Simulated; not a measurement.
## 1T-TaSeTe bilayer, AA: dipole of the cell against applied field, fitted and tested on a withheld row

System: 1T-TaSeTe bilayer, AA, 2 Te, 2 Ta and 2 Se in the cell. Cell as run: a = 3.540, b = 3.540, c = 27.947 Å, angles 90.0, 90.0, 120.0°, 6 atoms. From the study “1T-TaSeTe bilayer (AA) in a perpendicular field”.

Method: plane-wave DFT, PBE-D3(BJ), built-in PAW; response to a field along the normal, atoms held. The program's warnings: xc potential rough in thin density. There is no gap over 0.03 eV, with or without the field. The first relaxation ran with spin and lost its moment, and the later runs have none; other magnetic states were not tried. Spin-orbit coupling is left out, which matters for the bands of elements this heavy.

Results; the value marked ? is withheld:

| applied field (V/Å) | dipole of the cell (e·Å) |
| --- | --- |
| -0.3 | -0.2555 |
| -0.1 | -0.1066 |
| 0 | -0.0322 |
| 0.1 | ? |
| 0.5 | 0.3406 |

**Question.** What dipole of the cell should the row at applied field = 0.1 V/Å hold? Fit a suitable law to the other rows.

**Law.** In a weak field the induced dipole is proportional to the field, so the points should lie on a straight line whose intercept is the permanent dipole. In symbols, p = c0 + c1 F, with dipole of the cell in e·Å.

**Fit.** Least squares on 4 rows: the means are 0.025 for F and -0.013425 for the value; the sums about the means are Sxx = 0.3475 and Sxy = 0.258953. So c1 = Sxy/Sxx = 0.745187 and c0 = -0.013425 − c1 × 0.025 = -0.032055.

| applied field (V/Å) | computed | fit | computed − fit |
| --- | --- | --- | --- |
| -0.3 | -0.2555 | -0.25561 | 0.00011 |
| -0.1 | -0.1066 | -0.10657 | -0.00003 |
| 0 | -0.0322 | -0.03206 | -0.00014 |
| 0.5 | 0.3406 | 0.34054 | 0.00006 |

The slope, 0.745 e Å²/V, is the response of the cell; times 14.40 eV Å it is a polarisability volume α of 10.7 Å³. Over the cell's area of 10.85 Å², 4πα/A = 12.4 Å, which in a slab model is d (1 − 1/ε).

**Prediction.** At applied field = 0.1 V/Å the law predicts 0.04246 e·Å. The computed value is 0.0423 e·Å, 0.00016 below the prediction. The row lies between fitted rows, so this is an interpolation. The miss is 1.7 times the rms residual of the fit, 0.00010.

Wall times in the study that this comes from, which may hold more runs than are used here (PBE-D3(BJ), TaTeSe, 6 atoms, k-mesh 12×12×1, cutoff 420 eV), all on 4 threads of Intel Xeon Platinum 8375C at 2.90GHz (Ice Lake), shared host:

| run | runs | wall time |
| --- | --- | --- |
| SCF, bands and DOS | 2 | 27 s each |
| SCF and bands | 3 | 15 to 18 s each |

[Hosts, paths, dates, database ids (printed as entryN), source tags and the programs' standing remarks are cut or masked in the printed files.]

[Maps of the electrostatic potential energy from the program leave out the sawtooth potential of an applied field or a dipole correction, so their vacuum need not be flat; planar profiles and work functions include it.]
